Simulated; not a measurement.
# Offsets and T(E) for GaN/AlN, part 2 of 5

Aim: the band alignment of GaN/AlN and what a thin layer of the second crystal passes. The lead is GaN zinc blende(001) and the layer set into it AlN zinc blende(001), on a common net of side 3.111 Å (-3.3 % and +0.0 % against typed lattice constants near PBE's). Layer spacings come from each crystal relaxed along the normal on that net, and the joins take bond lengths estimated from both crystals. The first steps treat the bulk crystals alone. LDA has lattice constants of its own, so the true strain differs. A measured valence offset exists (0.60 eV, GaN higher) and is compared at the end.

LDA DFT, plane waves, PAW files (the session's first sound run).

So far. Step 3 (Band edges, strain -0.0001, crystal AlN zinc …): The searched edges give 3.09 eV, as on the mesh.

## (4) Relaxing along the normal, strain -0.0331, crystal GaN zinc blende(001)

System of this step: GaN. It takes space group I-4m2 (No. 119, tetragonal). The conventional cell has a = 3.111 Å, b = 3.111 Å, c = 4.655 Å, α = 90.00°, β = 90.00°, γ = 90.00°. Ga has 4 N at 1.94 Å nearest. Nearest to N lie 4 Ga at 1.94 Å. Farther neighbours and most contacts between anions are not listed.

The crystal is held to the common net and relaxed along the normal.

Contents of input.yaml:

```yaml
crystal:
  lattice:
    - [3.111, 0.0, 0.0]
    - [0.0, 3.111, 0.0]
    - [0.0, 0.0, 4.6552671252]
  atoms:
    - { symbol: Ga, position: [0.0, 0.0, 0.0] }
    - { symbol: "N", position: [0.5, 0.0, 0.25] }
    - { symbol: Ga, position: [0.5, 0.5, 0.5] }
    - { symbol: "N", position: [0.0, 0.5, 0.75] }
kpoints:
  mp_grid: { grid: [8, 8, 6] }
scf:
  occupations: { method: fixed }
  max_iter: 120
hamiltonian:
  xc: lda
output: {}
relax:
  f_tol: 0.01
  max_steps: 40
  cell: { fix: [a, b, angles] }
```

The run is started by

```sh
$ dft run input.yaml --threads 4 --pin off --max-ram 10240MiB --backend cpu --events-out ev --progress --plain --runs-dir out
```

Numbers of over 12 decimals in the logs are rounded to 6 here.

The log of the run:

```text
[...]
Crystal: 4 atoms, lattice volume = 45.055 Å³
Basis set: ecut = 420 eV, 895 PW (Γ)
Bands: 22, of which v1, the nominal top of the filled ones, is band 18 counted from 1 (17 counted from 0)
Symmetry: 16 space group operations
[...]
k-points: 60 of 384 (time reversal used)
[...]
SCF iter   1: F=—  HF=-8164.135878 eV  |F-HF|=—  |Δ(HF+E_count)|=         —  Δρ=1.31e-2  dr2=7.42e-2  ethr=1.77e-3  ⟨swp⟩=4.4  Hψ=4646  notcnv=0  defer=76
[...]
SCF iter   6: F=-8164.113941 eV  HF=-8164.113941 eV  |F-HF|=6.33e-9  |Δ(HF+E_count)|=   3.43e-9  Δρ=8.16e-6  dr2=1.26e-8  ethr=2.78e-10  ⟨swp⟩=4.0  Hψ=4780  notcnv=0
SCF 1 converged in 6 iterations: F = -8164.113941 eV  dr2 = 1.26e-8
[...]
relax step   1: F+E_penalty+E_count = -8164.11394148 eV  Δ(F+E_penalty+E_count) = +0.000e0 eV  max|allowed force component| = 6.072e-17 eV/Å  Δτ_max = 0.0000 Å  P = -3.851 GPa  Ω = 45.055 Å³  fix = [a, b, alpha, beta, gamma]  reactions: a -1.024, b -1.024 GPa  (6 SCF iters, dr2 threshold 1.00e-7 eV, accepted)
Crystal: 4 atoms, lattice volume = 44.181 Å³
Basis set: ecut = 420 eV, 879 PW (Γ)
[...]
SCF iter   5: F=-8164.152381 eV  HF=-8164.152381 eV  |F-HF|=1.46e-8  |Δ(HF+E_count)|=   4.56e-6  Δρ=3.58e-5  dr2=2.04e-7  ethr=1.11e-9  ⟨swp⟩=3.3  Hψ=6019  notcnv=0
SCF 2 converged in 5 iterations: F = -8164.152381 eV  dr2 = 2.04e-7
relax step   2: F+E_penalty+E_count = -8164.15238067 eV  Δ(F+E_penalty+E_count) = -3.844e-2 eV  max|allowed force component| = 7.980e-17 eV/Å  Δτ_max = 0.0000 Å  P = +0.174 GPa  Ω = 44.181 Å³  energy of the carried Pulay correction = +3.507e-3 eV  fix = [a, b, alpha, beta, gamma]  reactions: a +1.893, b +1.893 GPa  (5 SCF iters, dr2 threshold 4.00e-7 eV, accepted)
Crystal: 4 atoms, lattice volume = 43.724 Å³
Basis set: ecut = 420 eV, 855 PW (Γ)
[...]
SCF iter   5: F=-8164.158799 eV  HF=-8164.158799 eV  |F-HF|=6.03e-9  |Δ(HF+E_count)|=   1.32e-6  Δρ=1.92e-5  dr2=5.92e-8  ethr=1.11e-9  ⟨swp⟩=5.0  Hψ=5651  notcnv=0
SCF 3 converged in 5 iterations: F = -8164.158799 eV  dr2 = 5.92e-8
relax step   3: F+E_penalty+E_count = -8164.15879872 eV  Δ(F+E_penalty+E_count) = -6.418e-3 eV  max|allowed force component| = 7.286e-17 eV/Å  Δτ_max = 0.0000 Å  P = +2.427 GPa  Ω = 43.724 Å³  energy of the carried Pulay correction = +5.369e-3 eV  fix = [a, b, alpha, beta, gamma]  reactions: a +3.601, b +3.601 GPa  (5 SCF iters, dr2 threshold 4.00e-7 eV, accepted)
[...]
relax step   4: F+E_penalty+E_count = -8164.15875672 eV  Δ(F+E_penalty+E_count) = +4.201e-5 eV  max|allowed force component| = 1.284e-16 eV/Å  Δτ_max = 0.0000 Å  P = +2.372 GPa  Ω = 43.735 Å³  energy of the carried Pulay correction = +5.324e-3 eV  fix = [a, b, alpha, beta, gamma]  reactions: a +3.559, b +3.559 GPa  (4 SCF iters, dr2 threshold 1.59e-8 eV, accepted)
[...]
relax step   5: F+E_penalty+E_count = -8164.15431982 eV  Δ(F+E_penalty+E_count) = +4.437e-3 eV  max|allowed force component| = 1.318e-16 eV/Å  Δτ_max = 0.0000 Å  P = +2.232 GPa  Ω = 43.735 Å³  fix = [a, b, alpha, beta, gamma]  reactions: a +3.465, b +3.465 GPa  stress off target by 2.34e-1 GPa on what of the cell is left free  SCF on the basis re-selected at this cell (its energy is not comparable with the rows above)  (5 SCF iters)
[...]
relax step   6: F+E_penalty+E_count = -8164.15447380 eV  Δ(F+E_penalty+E_count) = -1.540e-4 eV  max|allowed force component| = 1.700e-16 eV/Å  Δτ_max = 0.0000 Å  P = +2.390 GPa  Ω = 43.703 Å³  energy of the carried Pulay correction = +1.310e-4 eV  fix = [a, b, alpha, beta, gamma]  reactions: a +3.586, b +3.586 GPa  (3 SCF iters, dr2 threshold 1.36e-7 eV, accepted)
[...]
SCF iter   5: F=-8164.154399 eV  HF=-8164.154399 eV  |F-HF|=1.27e-11  |Δ(HF+E_count)|=  1.82e-12  Δρ=1.60e-7  dr2=6.79e-12  ethr=1.00e-12  ⟨swp⟩=4.1  Hψ=4769  notcnv=0
SCF 7 converged in 5 iterations: F = -8164.154399 eV  dr2 = 6.79e-12
relax step   7: F+E_penalty+E_count = -8164.15439920 eV  Δ(F+E_penalty+E_count) = +7.460e-5 eV  max|allowed force component| = 1.631e-16 eV/Å  Δτ_max = 0.0000 Å  P = +2.389 GPa  Ω = 43.703 Å³  fix = [a, b, alpha, beta, gamma]  reactions: a +3.586, b +3.586 GPa  stress off target by 4.70e-3 GPa on what of the cell is left free  SCF on the basis re-selected at this cell (its energy is not comparable with the rows above)  (5 SCF iters)
[...]
SCF converged after 5 iterations
Free energy (F): -8164.154399 eV
[...]
Internal energy: -8164.154399 eV  (E = F + TS)
E sigma→0 (E₀):  -8164.154399 eV
Fermi energy:    10.048256 eV
[...]
--- Stress (GPa, compression-positive) ---
        3.585800       0.000000       0.000000
        0.000000       3.585800      -0.000000
        0.000000       0.000000      -0.004704
  P = ⅓ Tr σ = 2.3890 GPa (23.890 kbar)
--- Relaxed structure (5 steps of the walk, 5 accepted, 2 SCFs on fresh bases) ---
[...]
cell:  # Å, volume = 43.7031 Å³
    - [3.111, 0.0, 0]
    - [0.0, 3.111, 0.0]
    - [0, 0.0, 4.515567]
  atoms:
    - { symbol: Ga, position: [0, 0, 0] }
    - { symbol: N, position: [0.5, 0, 0.25] }
    - { symbol: Ga, position: [0.5, 0.5, 0.5] }
    - { symbol: N, position: [0, 0.5, 0.75] }
```

Elapsed: 15 s, on 4 threads of Intel Xeon Platinum 8488C (Sapphire Rapids), shared host; peak memory 0.45 GiB; 55 s of CPU time.

Relaxation path:

| step | energy less that of the first step (eV) | largest force component (eV/Å) | pressure (GPa) | volume (Å³) |
| --- | --- | --- | --- | --- |
| 1 | 0.0000 | 0.0000 | -3.85 | 45.06 |
| 2 | -0.0384 | 0.0000 | 0.17 | 44.18 |
| 3 | -0.0449 | 0.0000 | 2.43 | 43.72 |
| 4 | -0.0448 | 0.0000 | 2.37 | 43.73 |
| 5* | -0.0404 | 0.0000 | 2.23 | 43.73 |
| 6 | -0.0405 | 0.0000 | 2.39 | 43.70 |
| 7* | -0.0405 | 0.0000 | 2.39 | 43.70 |

Relaxation steps marked * repeat the geometry before them on a plane-wave basis chosen anew for their cell, so energy and pressure can jump there.

Forces are held to the 16 operations that the run works with; a distortion that breaks them can't arise in this run.

| conventional cell, symmetrised | before | after | change |
| --- | --- | --- | --- |
| a (Å) | 3.111 | 3.111 | +0.0 % |
| b (Å) | 3.111 | 3.111 | +0.0 % |
| c (Å) | 4.655 | 4.516 | -3.0 % |
| volume (Å³/atom) | 11.26 | 10.93 | -3.0 % |

The relaxed structure:

```cif
data_structure
_symmetry_space_group_name_H-M 'P 1'
_symmetry_Int_Tables_number 1
_cell_length_a 3.1110
_cell_length_b 3.1110
_cell_length_c 4.5156
_cell_angle_alpha 90.000
_cell_angle_beta 90.000
_cell_angle_gamma 90.000
_cell_volume 43.70
loop_
_atom_site_label
_atom_site_type_symbol
_atom_site_fract_x
_atom_site_fract_y
_atom_site_fract_z
_atom_site_occupancy
Ga1 Ga 0.00000 0.00000 0.00000 1
N2 N 0.50000 0.00000 0.25000 1
Ga3 Ga 0.50000 0.50000 0.50000 1
N4 N 0.00000 0.50000 0.75000 1
```

Numbers from this step:

```yaml
free_energy: -8164.1544 eV
fermi_energy: 10.05 eV
pressure: 2.389 GPa
```

## (5) Band edges, strain -0.0331, crystal GaN zinc blende(001)

The band edges of the next crystal.

input.yaml: that of step 4 with these lines changed.

```diff
@@ -4,3 +4,3 @@
     - [0.0, 3.111, 0.0]
-    - [0.0, 0.0, 4.6552671252]
+    - [0.0, 0.0, 4.515566787]
   atoms:
@@ -12,2 +12,3 @@
   mp_grid: { grid: [8, 8, 6] }
+  band_path: { path: [VBM, CBM], npoints: 24 }
 scf:
@@ -17,6 +18,7 @@
   xc: lda
-output: {}
-relax:
-  f_tol: 0.01
-  max_steps: 40
-  cell: { fix: [a, b, angles] }
+output:
+  eigenvalues: true
+checkpoint:
+  write: GaN.run
+  compress: false
+  write_wavefunctions: false
```

The log of the run:

```text
[...]
Crystal: 4 atoms, lattice volume = 43.703 Å³
Basis set: ecut = 420 eV, 855 PW (Γ)
Bands: 22, of which v1, the nominal top of the filled ones, is band 18 counted from 1 (17 counted from 0)
Symmetry: 16 space group operations
[...]
k-points: 60 of 384 (time reversal used)
[...]
SCF iter   1: F=—  HF=-8164.174819 eV  |F-HF|=—  |Δ(HF+E_count)|=         —  Δρ=1.29e-2  dr2=6.78e-2  ethr=1.77e-3  ⟨swp⟩=4.5  Hψ=4644  notcnv=0  defer=86
[...]
SCF iter   6: F=-8164.154399 eV  HF=-8164.154399 eV  |F-HF|=9.05e-9  |Δ(HF+E_count)|=   2.87e-9  Δρ=9.02e-6  dr2=1.59e-8  ethr=2.78e-10  ⟨swp⟩=4.7  Hψ=4496  notcnv=0
SCF 1 converged in 6 iterations: F = -8164.154399 eV  dr2 = 1.59e-8
[...]
SCF converged after 6 iterations
Free energy (F): -8164.154399 eV
[...]
Internal energy: -8164.154399 eV  (E = F + TS)
E sigma→0 (E₀):  -8164.154399 eV
Fermi energy:    10.048309 eV
[...]
--- Band table (eV; the first three rows and the last of 60) ---
  k-point 0: bands = [... 14 lower, 7.2451, 9.9168, 10.0483, 10.0483, 12.0347, 13.4047, 17.0375, 20.3925]
  k-point 1: bands = [... 14 lower, 7.4032, 9.1362, 9.8137, 9.8137, 12.8191, 13.6469, 17.1314, 19.8692]
  k-point 2: bands = [... 14 lower, 7.8483, 7.8483, 9.2232, 9.2232, 14.0111, 14.2573, 17.3372, 18.6632]
  k-point 59: bands = [... 14 lower, 6.0653, 6.0653, 6.0888, 6.0888, 16.0853, 16.0853, 18.6401, 18.6401]
```

The job ended after 3.5 s (4 threads; peak memory 0.42 GiB; 12 s of CPU time).

Numbers from this step:

```yaml
gap_on_the_k_mesh: 1.986 eV
gap_on_path: 1.986 eV, by band count; negative where bands overlap
```

Levels at VBM (eV): -6.65, -2.80, -2.80, -0.13, 0.00, 0.00, 1.99, 3.36, 6.99.

The searched edges give 1.99 eV, as on the mesh.

## (6) T(E) of the stack, stack GaN 16 / AlN 2, barrier thickness 2.16 Å

This step: LDA DFT, plane waves, PAW files; ballistic transmission by layer matching, the first crystal as both leads.

System of this step: GaN (16) / AlN (2). The cell holds 18 atoms: 9 N, 8 Ga and 1 Al. Cell: a = 3.111 Å, b = 3.111 Å, c = 20.321 Å, α = 85.6°, β = 85.6°, γ = 90.0°. Regions: 0: GaN, 16 atoms (8 N and 8 Ga); 1: AlN, 2 atoms (1 N and 1 Al). The structure's axis is c.

The layer is set into the first crystal, whose middle serves as both leads. T(E) is solved over a window about the lead's gap, at the wavevectors (0, 0).

Contents of input.yaml:

```yaml
crystal:
  lattice:
    - [3.111, 0.0, 0.0]
    - [0.0, 3.111, 0.0]
    - [1.5555, 1.5555, 20.2011651742]
  atoms:
    - { symbol: "N", position: [0.5, 0.0, 0.0] }
    - { symbol: Ga, position: [0.4720587479, 0.4720587479, 0.0558825042] }
    - { symbol: "N", position: [-0.0558825042, 0.4441174958, 0.1117650083] }
    - { symbol: Ga, position: [-0.0838237562, -0.0838237562, 0.1676475125] }
    - { symbol: "N", position: [0.3882349917, -0.1117650083, 0.2235300166] }
    - { symbol: Ga, position: [0.3602937396, 0.3602937396, 0.2794125208] }
    - { symbol: "N", position: [-0.1676475125, 0.3323524875, 0.3352950249] }
    - { symbol: Ga, position: [-0.1955887645, -0.1955887645, 0.3911775291] }
    - { symbol: "N", position: [0.2764699834, -0.2235300166, 0.4470600332] }
    - { symbol: Ga, position: [0.2485287313, 0.2485287313, 0.5029425374] }
    - { symbol: "N", position: [-0.2794125208, 0.2205874792, 0.5588250415] }
    - { symbol: Ga, position: [-0.3073537728, -0.3073537728, 0.6147075457] }
    - { symbol: "N", position: [0.1647049751, -0.3352950249, 0.6705900498] }
    - { symbol: Ga, position: [0.136763723, 0.136763723, 0.726472554] }
    - { symbol: "N", position: [-0.3911775291, 0.1088224709, 0.7823550581] }
    - { symbol: Ga, position: [-0.4191187811, -0.4191187811, 0.8382375623] }
    - { symbol: "N", position: [0.0534581068, -0.4465418932, 0.8930837864] }
    - { symbol: Al, position: [0.0269942496, 0.0269942496, 0.9460115007] }
kpoints:
  mp_grid: { grid: [8, 8, 1] }
scf:
  occupations: { method: fixed }
  max_iter: 120
hamiltonian:
  xc: lda
output:
  eigenvalues: true
  transmission:
    leads: [[7, 9]]
    kpoints: [[0.0, 0.0]]
    e_range: [-1.5, 4.0]
    de: 0.07
  write_potential: true
  write_density: true
  volumetric_format: npy
```

The log of the run:

```text
Warning: crystal.symmetry: narrowed to the stabiliser of the k-point mesh — unitary ops 4 → 1; excluded 3 operations that carry a point of the 8×8×1 mesh (shift [0, 0, 0]) off the mesh (the run samples exactly the mesh kpoints.mp_grid names, as under crystal.symmetry.detect: false, and its converged state has the mesh's symmetry, not the crystal's; ε∞, the Born charges and the force constants of a linear response (`dielectric:` by the response, `phonons.method: dfpt`) are averaged over those of the crystal's operations that the state keeps within a tolerance, where `mesh_tensors`, `unaveraged_element` or `gamma_mean_max_change_ev_ang2` stands beside them; [rest of the remark cut]
[...]
Crystal: 18 atoms, lattice volume = 195.513 Å³
Basis set: ecut = 420 eV, 3847 PW (Γ)
Bands: 94, of which v1, the nominal top of the filled ones, is band 76 counted from 1 (75 counted from 0)
Symmetry: 1 space group operations
k-points: 34 of 64 (time reversal used)
[...]
SCF iter   1: F=—  HF=-33546.503217 eV  |F-HF|=—  |Δ(HF+E_count)|=         —  Δρ=1.25e-2  dr2=2.96e-1  ethr=1.77e-3  ⟨swp⟩=4.9  Hψ=10103  notcnv=0  defer=519
[...]
SCF iter   8: F=-33546.413078 eV  HF=-33546.413078 eV  |F-HF|=2.23e-9  |Δ(HF+E_count)|=   4.42e-8  Δρ=2.16e-6  dr2=7.69e-9  ethr=6.58e-11  ⟨swp⟩=3.0  Hψ=8180  notcnv=0
SCF 1 converged in 8 iterations: F = -33546.413078 eV  dr2 = 7.69e-9
[...]
transmission: 3 of 26 steps passed
transmission: 11 of 26 steps passed
transmission: 19 of 26 steps passed
transmission: 26 of 26 steps passed
SCF converged after 8 iterations
Free energy (F): -33546.413078 eV
[...]
Internal energy: -33546.413078 eV  (E = F + TS)
E sigma→0 (E₀):  -33546.413078 eV
Fermi energy:    9.746122 eV
[...]
--- Band table (eV; the first three rows and the last of 34) ---
  k-point 0: bands = [... 72 lower, 9.4167, 9.5896, 9.7449, 9.7461, 11.9035, 12.9198, 13.1256, 13.1764, ... 14 higher]
  k-point 1: bands = [... 72 lower, 9.3737, 9.4100, 9.4430, 9.7041, 12.7295, 13.3284, 13.5237, 13.6985, ... 14 higher]
  k-point 2: bands = [... 72 lower, 9.0844, 9.1604, 9.3565, 9.5577, 13.9493, 14.0262, 14.1941, 14.7230, ... 14 higher]
  k-point 33: bands = [... 72 lower, 6.7351, 6.7378, 6.8337, 6.8440, 12.8366, 13.0343, 13.2557, 13.8100, ... 14 higher]
--- Transmission ---
  basis      : 89 plane waves across, 26 finite elements along
  points     : 1, as listed
  energies   : 79 from -1.500000 to 3.960000 eV about the Fermi level, 0.070000 eV apart; the leads are filled to 1.078695 eV, and channels, transmission and decay are at 1.090000 eV
  crystal 0  : Ga1N1, at the sites [7, 9], period 2.2578 Å, over 18.06 Å; its Hamiltonian steps by up to 1.3 meV
    offset         : up to 0.0000 Å between an atom of the period and one for which it stands
    channels       : 0.000000e0 a spin
    conductance    : none, the energies end too early or step too widely for 300 K: set another output.transmission.e_range or a lower de, or, where they end at an eighth of basis.ecutwfc, a higher one
    slowest decay  : 0.1605 /Å at (0.0000, 0.0000)
  junction   : crystal 0 to crystal 0, 10.11 to 28.05 Å
    transmission   : 0.000000e0 a spin
[...]
```

Wall time 19 s (4 threads); peak memory 0.99 GiB; 74 s of CPU time.

A gap read on the k-mesh alone can miss the band edges.

This step gave:

| Property | Result |
| --- | --- |
| free energy | -33546.4131 eV |
| Fermi energy | 9.746 eV |
| gap on the k-mesh | 2.157 eV |
| potential step in the lower lead | 1.3 meV |
| slowest decay in the lead, at its filling level | 0.1605 Å⁻¹ |

One spin. Transmission, mean over the listed wavevectors against energy, zero at the highest filled level on the SCF mesh:

| energy (eV) | transmission, mean over the listed wavevectors |
| --- | --- |
| -1.50 | 2.18 |
| -1.29 | 2.12 |
| -1.15 | 2.08 |
| -0.94 | 2.00 |
| -0.73 | 1.90 |
| -0.59 | 1.80 |
| -0.38 | 1.59 |
| -0.17 | 1.15 |
| -0.03 | 0.287 |
| 0.04 | 0.0787 |
| 0.18 | 0 |
| 0.39 | 0 |
| 0.60 | 0 |
| 0.74 | 0 |
| 0.95 | 0 |
| 1.16 | 0 |
| 1.30 | 0 |
| 1.51 | 0 |
| 1.72 | 0 |
| 1.86 | 0 |
| 2.07 | 0.169 |
| 2.28 | 0.685 |
| 2.42 | 0.763 |
| 2.63 | 0.817 |
| 2.84 | 0.840 |
| 2.91 | 0.843 |
| 3.05 | 0.835 |
| 3.19 | 0.750 |
| 3.40 | 0.963 |
| 3.61 | 1.58 |
| 3.75 | 1.72 |
| 3.96 | 1.81 |

Lower lead, k parallel (0, 0); values up to 1.5 1/Å, a degenerate pair printed once or twice; energies at which all values exceed this have no row. Table of Im kz of the slowest decaying states by energy, zero at the highest filled level on the SCF mesh:

| energy (eV) | decay 1 (Å⁻¹) | decay 2 (Å⁻¹) | decay 3 (Å⁻¹) | decay 4 (Å⁻¹) |
| --- | --- | --- | --- | --- |
| -1.5000 | 1.04 | - | - | - |
| -1.2200 | 0.997 | - | - | - |
| -1.0100 | 0.968 | - | - | - |
| -0.7300 | 0.930 | - | - | - |
| -0.5200 | 0.901 | - | - | - |
| -0.2400 | 0.863 | - | - | - |
| -0.0300 | 0.0442 | 0.835 | - | - |
| 0.2500 | 0.116 | 0.200 | 0.200 | 0.797 |
| 0.5300 | 0.146 | 0.307 | 0.307 | 0.759 |
| 0.7400 | 0.157 | 0.362 | 0.362 | 0.730 |
| 1.0200 | 0.161 | 0.420 | 0.420 | 0.690 |
| 1.2300 | 0.157 | 0.455 | 0.455 | 0.659 |
| 1.5100 | 0.140 | 0.495 | 0.495 | 0.615 |
| 1.7200 | 0.117 | 0.520 | 0.520 | 0.581 |
| 2.0000 | 0.0497 | 0.533 | 0.549 | 0.549 |
| 2.2800 | 0.479 | 0.573 | 0.573 | 1.38 |
| 2.4900 | 0.435 | 0.589 | 0.589 | 1.34 |
| 2.7700 | 0.366 | 0.608 | 0.608 | 1.29 |
| 2.9800 | 0.303 | 0.620 | 0.620 | 1.25 |
| 3.2600 | 0.185 | 0.634 | 1.20 | - |
| 3.4700 | 0.643 | 0.643 | 1.16 | - |
| 3.7500 | 0.653 | 0.653 | 1.11 | - |

Lower lead, k parallel (0, 0). Table of Re kz of states that move upwards by energy, zero at the highest filled level on the SCF mesh:

| energy (eV) | channel 1 (Å⁻¹) | channel 2 (Å⁻¹) | channel 3 (Å⁻¹) |
| --- | --- | --- | --- |
| -1.50 | -0.701 | -0.701 | -0.350 |
| -1.29 | -0.634 | -0.634 | -0.313 |
| -1.15 | -0.589 | -0.589 | -0.288 |
| -0.94 | -0.522 | -0.522 | -0.249 |
| -0.73 | -0.453 | -0.453 | -0.209 |
| -0.59 | -0.405 | -0.405 | -0.180 |
| -0.38 | -0.326 | -0.326 | -0.133 |
| -0.17 | -0.231 | -0.231 | -0.0722 |
| -0.03 | -0.144 | -0.144 | - |
| 0.04 | -0.0699 | -0.0698 | - |
| 0.18 | - | - | - |
| 0.39 | - | - | - |
| 0.60 | - | - | - |
| 0.74 | - | - | - |
| 0.95 | - | - | - |
| 1.16 | - | - | - |
| 1.30 | - | - | - |
| 1.51 | - | - | - |
| 1.72 | - | - | - |
| 1.86 | - | - | - |
| 2.07 | 0.0302 | - | - |
| 2.28 | 0.112 | - | - |
| 2.42 | 0.146 | - | - |
| 2.63 | 0.191 | - | - |
| 2.84 | 0.233 | - | - |
| 3.05 | 0.273 | - | - |
| 3.19 | 0.299 | - | - |
| 3.40 | 0.338 | - | - |
| 3.61 | -1.19 | 0.378 | - |
| 3.75 | -1.12 | 0.406 | - |
| 3.96 | -1.04 | 0.449 | - |

At the listed wavevectors the lead's channels close after +0.04 eV and open again at +2.07 eV (grid energies). At +2.27 eV, 0.2 eV over the upper of these grid energies, the mean transmission is 0.67, and at -0.16 eV it is 1.1. In the worse lead the potential repeats within 1.3 meV, which the program lets pass.

[end of part 2 of 5]

[Logs are printed without paths, hosts, clocks, repeated set-up lines and the standing remarks that a program may print on its own settings, such as how far it seeks lower states.]

[Hosts, paths, dates, database ids (printed as entryN), source tags and the programs' standing remarks are cut or masked in the printed files.]
